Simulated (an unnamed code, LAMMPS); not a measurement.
# Liquid K(F,Br) at 1400 K (108 atoms): cheaper and dearer calculations compared, part 4 of 4

One fixed geometry of liquid K(F,Br) at 1400 K (108 atoms) is solved on a ladder of settings. A setting counts as converged where the r.m.s. difference of forces stays under 1 % of the r.m.s. force.

unnamed code; Kohn-Sham DFT, PBE, PAW (set soft_2), plane waves.

The cell: 54 K, 38 F and 16 Br. The starting topology of bonds comes from the classical model. The ion parameters were fitted for water, not for melts. Only the Γ point is sampled, in a cell whose shortest periodic width is 16 Å.

So far. Step 10 (A changed input): The fault in the input: a smearing of electronvolts (scf.occupations.width = 2.0). The fix is to set scf.occupations.width back to 0.121. Step 11 (Changed: basis.xc_grid = 2): Forces differ from the reference by 0 meV/Å r.m.s., 1.0e-4 % of their size. The change had no effect here: energy, forces and cycles are those of the reference.

### Step 13. The reference in detail (continued)

Electrostatic potential energy in the ac plane at fractional y = 0.335, with atoms of K and F and Br within 0.2 Å of it. With pseudopotentials it is smooth inside the atoms' cores, unlike the true potential.

Values in eV, 13 rows by 16 columns, each cell a mean:
```
 -4   6   4   5   6   6   1 -16  -8   3   6   6   4  -6  -3   2
 -5   6   5   6   7   7   6   4   4   3   3   5   4  -1   0   2
  4   5   6   6  -5   3   6   6   6   5   4   1 -15   3  -8  -2
  3   5   6   6  -7   1   3   2   5   6   5   4  -5   1 -24 -12
  4   5   5   5   5   4 -16 -28   0   4   0  -3   4   4   2   3
  5   4   3  -2  -1   2  -4  -9   3   3 -19 -31   0  -3   3   6
  5   4   2 -18 -14   2   4   4   2  -2   0  -5   4 -11  -1   6
  5   5   4   2   2   4   5   4   3   4   5   3   5   5   6   6
  5   5   5   6   6   6   5   3   1   3  -7 -19   5   4   5   5
  3   2   4   6   5   5   4   4   4   4   4   4   5   5   4   5
 -2 -11   3   6   5   3   4   5   6   3 -16 -15   3 -18 -28   2
  3   2   5   6   4   3   3   3   4   3 -10  -9   4  -5 -12   4
  6   5   4   4   5   4  -1 -23 -13   3   5   6   5   4   4   6
```
Columns run along a (15.8 Å; values clipped at the 3rd and 97th percentile), rows up along c (15.8 Å). Atoms in or near the plane, at fractional coordinates: K at (0.45, 0.63), K at (0.69, 0.57), K at (0.48, 0.00), F at (0.76, 0.77), F at (0.86, 0.52), F at (0.69, 0.35), Br at (0.88, 0.16).

Mean Löwdin charges: Br -0.68, F -0.79, K +0.84 e (they miss 0.49 % of the electrons, so they add up to more than the cell's charge).

### Step 14. Structure statistics

These statistics describe the geometry on which the runs were made.

Density 1.74 g/cm³, 36.31 Å³ an atom.

Pair distribution functions g(r), in bins of 0.2 Å:

| r (Å) | total | K-K | K-F | K-Br | F-F | F-Br | Br-Br |
| --- | --- | --- | --- | --- | --- | --- | --- |
| 2.30 | 0.05 | 0.00 | 0.14 | 0.00 | 0.00 | 0.00 | 0.00 |
| 2.50 | 1.34 | 0.00 | 3.82 | 0.00 | 0.00 | 0.00 | 0.00 |
| 2.70 | 1.87 | 0.00 | 5.30 | 0.00 | 0.00 | 0.00 | 0.00 |
| 2.90 | 1.21 | 0.12 | 3.00 | 0.84 | 0.00 | 0.00 | 0.00 |
| 3.10 | 1.22 | 0.33 | 1.83 | 2.96 | 0.45 | 0.00 | 0.00 |
| 3.30 | 1.03 | 0.48 | 1.54 | 2.34 | 0.19 | 0.00 | 0.00 |
| 3.50 | 1.13 | 0.96 | 0.68 | 2.50 | 2.12 | 0.21 | 0.00 |
| 3.70 | 0.96 | 1.17 | 0.39 | 1.84 | 1.09 | 0.95 | 0.91 |
| 3.90 | 1.32 | 2.04 | 0.60 | 0.83 | 2.29 | 1.86 | 0.00 |
| 4.10 | 1.05 | 1.46 | 0.36 | 0.75 | 1.79 | 2.12 | 0.00 |
| 4.30 | 1.10 | 1.85 | 0.21 | 0.68 | 2.00 | 1.65 | 1.96 |
| 4.50 | 0.93 | 1.07 | 0.37 | 0.71 | 1.71 | 1.78 | 1.21 |
| 4.70 | 0.87 | 1.61 | 0.48 | 0.57 | 1.09 | 0.70 | 0.00 |
| 4.90 | 0.83 | 0.76 | 0.50 | 1.06 | 1.54 | 0.77 | 1.52 |
| 5.10 | 1.05 | 1.24 | 0.85 | 0.70 | 1.23 | 1.39 | 1.84 |
| 5.30 | 0.85 | 0.84 | 0.67 | 0.33 | 1.07 | 1.54 | 2.63 |
| 5.50 | 1.03 | 1.34 | 1.15 | 0.65 | 0.86 | 0.67 | 0.79 |
| 5.70 | 1.02 | 0.75 | 1.52 | 0.55 | 0.86 | 1.03 | 0.37 |
| 5.90 | 1.03 | 0.89 | 1.23 | 1.09 | 0.80 | 0.89 | 1.06 |
| 6.10 | 0.93 | 0.60 | 1.33 | 1.12 | 0.41 | 0.55 | 1.62 |
| 6.30 | 1.04 | 0.89 | 1.38 | 1.14 | 0.44 | 0.97 | 0.31 |
| 6.50 | 1.00 | 0.76 | 1.33 | 1.28 | 0.46 | 0.54 | 1.72 |
| 6.70 | 1.05 | 0.86 | 1.22 | 1.29 | 0.67 | 1.03 | 0.82 |
| 6.90 | 1.01 | 0.74 | 1.15 | 1.33 | 0.91 | 0.86 | 1.29 |
| 7.10 | 0.95 | 0.94 | 1.04 | 0.93 | 1.02 | 0.76 | 0.48 |
| 7.30 | 1.00 | 1.13 | 0.90 | 1.05 | 1.10 | 0.86 | 0.68 |
| 7.50 | 1.04 | 1.12 | 0.76 | 1.02 | 1.42 | 1.23 | 1.75 |
| 7.70 | 0.98 | 1.12 | 0.77 | 1.10 | 1.02 | 1.25 | 0.62 |

The surroundings of K47, which bears the longest force, nearest first, numbered as they follow in the input and with coordinates relative to it.

| atom | x | y | z | distance (Å) | Löwdin charge (e) | Fx | Fy | Fz (eV/Å) |
| --- | --- | --- | --- | --- | --- | --- | --- | --- |
| K47 | 0.00 | 0.00 | 0.00 | 0.00 | 0.86 | 0.39 | -0.78 | -0.70 |
| F89 | -0.94 | 1.92 | -1.40 | 2.55 | -0.79 | -0.34 | 0.35 | -0.05 |
| F65 | 0.39 | -1.39 | 2.17 | 2.61 | -0.79 | -0.95 | 0.20 | 0.01 |
| F88 | 1.66 | 1.64 | 1.38 | 2.71 | -0.79 | -0.55 | 0.15 | 0.05 |
| F85 | 1.76 | -2.07 | -0.88 | 2.85 | -0.79 | -0.15 | 0.43 | -0.12 |
| K49 | -0.89 | 1.88 | 2.11 | 2.96 | 0.85 | 0.29 | 0.01 | 0.74 |
| F64 | -2.42 | -2.03 | -0.37 | 3.18 | -0.79 | -0.23 | 0.27 | 0.16 |
| K43 | 2.69 | -1.00 | 1.48 | 3.23 | 0.84 | 0.09 | -0.39 | -0.47 |
| F80 | -2.93 | 1.24 | 0.79 | 3.28 | -0.79 | 0.00 | 0.22 | 0.56 |
| K24 | -0.51 | -3.63 | -0.11 | 3.66 | 0.87 | 0.94 | -0.07 | -0.34 |
| K32 | -3.44 | 0.38 | -1.52 | 3.78 | 0.83 | 0.66 | -0.52 | -0.25 |
| K14 | -2.72 | -1.42 | 2.31 | 3.84 | 0.84 | -0.16 | -0.03 | 0.05 |
| K28 | 1.00 | 3.63 | -1.37 | 4.01 | 0.85 | 0.15 | -0.05 | -0.19 |

### Step 15. What came out

| Property | Result |
| --- | --- |
| free energy per atom | -1466.8360 eV/atom |
| pressure | -1.38 GPa |
| r.m.s. force component | 0.3005 eV/Å |
| gap (highest filled to lowest empty level) | 2.402 eV |
| wall time of the 9 DFT runs | 10 min |

In words: No finished run tests a higher cutoff or a denser k-mesh on its own, so convergence there is open. Of the numerical variants, support functions low (0.20 %) stays within 1 % of the reference; cutoff 200 eV (19 %) lies over 1 %. Basis.xc_grid = 2 had no effect here: forces stay within 0.002 meV/Å and the energy within 0.002 meV/atom. Among the changes of functional, dispersion, potentials or spin set against this reference that can be judged, functional revPBE moves the forces most, by 39 meV/Å r.m.s. (13 %). Left aside here: spin polarised (0.006 meV/Å). At 108 atoms the run with support functions low takes roughly 4.7 times the time of plane waves (whose run also made extra analyses, so the like-for-like ratio is larger), in 19 SCF cycles against 10. Differences between support functions and plane waves include what basis error the plane-wave run still has.

The highest filled and lowest empty levels differ by 2.40 eV (at Γ alone); a semilocal functional tends to put such gaps too low. In a disordered cell it changes from sample to sample and from frame to frame.

Caveats: In the spin-polarised runs the search for a state of lower energy was switched off. The force components of 0.30 eV/Å r.m.s. reflect the temperature of the frame as well as the gap between the generating potential and DFT. The pressure of a single frame lacks the kinetic term.

Measured cost of this study's runs, whether or not they are used above (K27Br8F19, 108 atoms), on shared hosts:

| program | run | level | k-mesh | cutoff | hardware | runs | wall time |
| --- | --- | --- | --- | --- | --- | --- | --- |
| unnamed code | SCF and DOS | PBE | 1×1×1 | 420 eV | 8 threads of Intel Xeon Platinum 8259CL at 2.50GHz (Skylake/Cascade Lake) | 2 | 36 to 41 s each |
| unnamed code | SCF and DOS | revPBE | 1×1×1 | 420 eV | 8 threads of Intel Xeon Platinum 8259CL at 2.50GHz (Skylake/Cascade Lake) | 1 | 38 s |
| unnamed code | SCF and DOS | PBE, spin-polarised | 1×1×1 | 420 eV | 8 threads of Intel Xeon Platinum 8259CL at 2.50GHz (Skylake/Cascade Lake) | 1 | 70 s |
| unnamed code | SCF and DOS | BLYP | 1×1×1 | 420 eV | 8 threads of Intel Xeon Platinum 8259CL at 2.50GHz (Skylake/Cascade Lake) | 1 | 37 s |
| unnamed code | SCF and DOS (altered settings) | PBE | 1×1×1 | 200 eV | 8 threads of Intel Xeon Platinum 8259CL at 2.50GHz (Skylake/Cascade Lake) | 1 | 17 s |
| unnamed code | SCF and DOS | PBE+D3(BJ) | 1×1×1 | 420 eV | 8 threads of Intel Xeon Platinum 8259CL at 2.50GHz (Skylake/Cascade Lake) | 1 | 37 s |
| unnamed code | SCF and DOS | PBE, low-accuracy support functions | 1×1×1 | 420 eV | 8 threads of Intel Xeon Platinum 8259CL at 2.50GHz (Skylake/Cascade Lake) | 1 | 3.2 min |
| unnamed code | SCF (altered settings) | PBE | 1×1×1 | 420 eV | 8 threads of Intel Xeon Platinum 8259CL at 2.50GHz (Skylake/Cascade Lake) | 1 | 2.2 min |

[Logs are printed without paths, hosts, clocks, repeated set-up lines and the standing remarks that a program may print on its own settings, such as how far it seeks lower states.]

[Hosts, paths, dates, database ids (printed as entryN), source tags and the programs' standing remarks are cut or masked in the printed files.]
